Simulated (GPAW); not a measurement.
# Quasiparticle gap of GeH (chair-type functionalised monolayer) in GPAW, part 2 of 2

How does a plane-wave GW calculation on GeH (chair-type functionalised monolayer) run from the first input to the gap?

GPAW 26.7.0; PBE and many-body steps on it, plane waves. Known limits of the many-body steps: not at the basis limit; no spin-orbit coupling.

So far. Step 4 (Bands along the symmetry lines): The gap is 1.017 eV, as in the run before at this level. Step 5 (Empty states on the mesh, 9×9×1 mesh, 356 bands): On this mesh the gap is 1.017 eV.

## Step 6: Screening and self-energy, 9×9×1 mesh, 160 bands, screening to 48 eV

Now the one-shot GW correction: screening in the RPA, then the self-energy of the levels asked for.

This step: G0W0 on PBE, plane waves, PAW.

File run.py:

```python
import json
import numpy as np
from gpaw.mpi import world
from gpaw.response.g0w0 import G0W0

gw = G0W0('full.gpw',
    filename='gw',
    kpts=[0],
    bands=(3, 7),
    ecut=48,
    nbands=160,
    truncation='2D',
    integrate_gamma='sphere',
    q0_correction=True,
    frequencies={'type': 'nonlinear', 'domega0': 0.15, 'omega2': 15.0},
    eta=0.1,
    nblocksmax=True)
gw.calculate()
res = {mode: {k: v for k, v in r.items() if k != 'sigma_eskwn'}
       for mode, r in gw.all_results.items()}

if world.rank == 0:
    with open('result.json', 'w') as f:
        json.dump(res, f, default=lambda x: x.tolist())
```

Command:

```sh
mpirun -n 4 gpaw python run.py
```

Numbers of over 12 decimals in the logs are rounded to 6 here.

The program printed:

```text
Using integrator: PointIntegrator
NonLinearFrequencyDescriptor(from 0.000 to 59.417 eV, 151 points)
Nonperiodic BCs:  [False False  True]
Using integrator: PointIntegrator
NonLinearFrequencyDescriptor(from 0.000 to 59.417 eV, 151 points)
Nonperiodic BCs:  [False False  True]
Applying analytical 2D correction to W:
    Evaluating Gamma point contribution to W on a 15x15x1 grid
  ___  _ _ _
 |   || | | |
 | | || | | |
 |__ ||_____|
 |___|

BZ k-points: Symmetries present (total): 12

  [... matrices ...]
81 k-points: 9 x 9 x 1 Monkhorst-Pack grid
12 k-points in the irreducible part of the Brillouin zone
       k-points in crystal coordinates                weights
   0:     0.00000000    0.00000000    0.00000000          1/81
   1:     0.11111111    0.00000000    0.00000000          6/81
   2:     0.22222222   -0.11111111    0.00000000          6/81
   3:     0.22222222    0.00000000    0.00000000          6/81
   4:     0.33333333   -0.11111111    0.00000000         12/81
   5:     0.33333333    0.00000000    0.00000000          6/81
   6:     0.33333333    0.33333333    0.00000000          2/81
   7:     0.44444444   -0.22222222    0.00000000          6/81
   8:     0.44444444   -0.11111111    0.00000000         12/81
   9:     0.44444444    0.00000000    0.00000000          6/81
          ...
  11:     0.44444444    0.44444444    0.00000000          6/81

Distributing spins, k-points and bands (1 x 1 x 4) over 1 process
Number of blocks: 4

Quasi particle states:
k-points (IBZ indices): [0]
Band range: (3, 7)
  [... matrices ...]
Computational parameters:
Plane wave cut-off: 48 eV
Number of bands: 160
Coulomb cutoff: 2D
Broadening: 0.1 eV

fxc modes: GW
Kernel: RPA
Using full-frequency real axis integration
Summing all q:

Calculating screened Coulomb potential
2D Coulomb truncation
NonLinearFrequencyDescriptor(from 0.000 to 59.417 eV, 151 points)
Removing empty qpoint cache files...

Calculating chi0 body with:
    Ground state adapter containing:
    Number of spins: 1
    Number of kpoints: 81
    Number of irreducible kpoints: 12
    Number of completely occupied states: 5
    Number of partially occupied states: 5
    Occupied states memory: 3.69140625 M / cpu

    Linear response parametrization:
    q_c: [0.0, 0.0, 0.0]
    Number of frequency points: 151
    Planewave cutoff: 48.0
    Number of bands: 160
    Number of planewaves: 161
    Broadening (eta): 0.1
    comm.size: 4
    kncomm.size: 1
    blockcomm.size: 4

    Memory estimate of potentially large arrays:
        chi0_wGG: 14.930996 M / cpu
Integrating chi0 body.

Symmetries of q_c:
    Direct symmetries (Uq -> q): 12
    Indirect symmetries (TUq -> q): 0
In total 12 allowed symmetries.

  [... matrices ...]
12 groups of equivalent kpoints. 85.185185% reduction.

Integral kind: spectral function
Integrating chi0 head and wings.

Symmetries of q_c:
    Direct symmetries (Uq -> q): 12
    Indirect symmetries (TUq -> q): 0
In total 12 allowed symmetries.

  [... matrices ...]
12 groups of equivalent kpoints. 85.185185% reduction.

Integral kind: spectral function wings

Calculating chi0 body with:
    Ground state adapter containing:
    Number of spins: 1
    Number of kpoints: 81
    Number of irreducible kpoints: 12
    Number of completely occupied states: 5
    Number of partially occupied states: 5
    Occupied states memory: 3.69140625 M / cpu

[... the further q-points ...]

Results:
f:      Occupation numbers
eps:     KS-eigenvalues [eV]
vxc:     KS vxc [eV]
exx:     Exact exchange [eV]
sigma:   Self-energies [eV]
dsigma:  Self-energy derivatives
Z:       Renormalization factors
qp:      QP-energies [eV]

k-point 0 (0): (0.000, 0.000, 0.000)                GW
band       f     eps     vxc     exx   sigma  dsigma       Z      qp
                                                                   GW
   3   1.000  -2.632 -13.590 -14.781   0.726  -0.364   0.733  -2.973
   4   1.000  -2.632 -13.590 -14.781   0.726  -0.364   0.733  -2.973
   5   0.000  -1.615 -13.826 -10.580  -1.986  -0.361   0.735  -0.688
   6   0.000   1.237  -6.580  -3.425  -2.295  -0.322   0.757   1.888
```

It took 3.4 min on 4 MPI ranks of Arm Neoverse V1, shared host; peak memory 2.2 GiB.

This step gave:

```
G0W0 gap on the points computed              : 2.285 eV
least direct G0W0 gap on the computed points : 2.285 eV
Z at the valence top                         : 0.7331
Z at the conduction bottom                   : 0.7350
starting gap on the mesh                     : 1.017 eV
k of the valence top                         : 0, 0, 0
k of the conduction bottom                   : 0, 0, 0
```

The gap on the mesh goes from 1.02 eV to 2.29 eV, a correction of +1.27 eV.

Limits: finite bands, cutoff and mesh; no spin-orbit coupling. v1 is the top filled band, c1 the lowest empty one. Levels before and after the correction, in eV, zero at the valence-band top of each column:

|  | conduction bottom | valence top |
| --- | --- | --- |
| Kohn-Sham | 1.02 | 0.00 |
| G0W0 | 2.29 | 0.00 |

```
             level  energy (eV)
Kohn-Sham  Γ v2-v1        0.000
Kohn-Sham     Γ c1        1.017
Kohn-Sham     Γ c2        3.869
     G0W0  Γ v2-v1        0.000
     G0W0     Γ c1        2.285
     G0W0     Γ c2        4.861
```

## Step 7: Where the time went

Times are wall times on 4 MPI ranks of Arm Neoverse V1, shared host, good to a factor of about two.

```
                          step     time  share  memory (GiB)
                    relaxation     82 s   10 %           1.2
                  ground state    8.9 s    1 %          0.89
bands along the symmetry lines     12 s    2 %          0.93
      empty states on the mesh  8.6 min   63 %           2.0
     screening and self-energy  3.4 min   25 %           2.2
```

## Step 8: Results

| Item | Value |
| --- | --- |
| PBE gap | 1.02 eV, direct |
| G0W0 gap on the mesh | 2.29 eV |
| GW settings | 9×9×1 mesh, 160 bands, screening to 48 eV, full frequency, Hilbert transform |
| known limits | not at the basis limit; no spin-orbit coupling |

G0W0 moves the gap on the mesh from 1.02 eV to 2.29 eV (+1.27 eV), with Z of 0.73 and 0.74 at the edges. Only 1 of the mesh's irreducible points was corrected, so a valley elsewhere could overtake. The dearest step here is «empty states on the mesh». Bands and cutoff are finite, so the gap is not at the basis limit. The miss can reach some tenths of an eV and take either sign; the mesh is an error of its own. These stock PAW sets were not made for GW; the filled d or f shell of Ge lies in the frozen core, which bears on start and correction. In the G0W0 run levels were corrected at 1 k point alone, so a gap called «on the mesh» is the least over those, and an edge elsewhere would be missed. The many-body steps are scalar-relativistic: spin-orbit coupling is not in them.

[Paths, hosts, dates, memory and timing lines, banners, echoed tables and standing remarks are left out of the program output.]

[Logs are printed without paths, hosts, clocks, repeated set-up lines and the standing remarks that a program may print on its own settings, such as how far it seeks lower states.]

[Runs of the session that timed out or met a known fault of the program may be left out.]

[Hosts, paths, dates, database ids (printed as entryN), source tags and the programs' standing remarks are cut or masked in the printed files.]
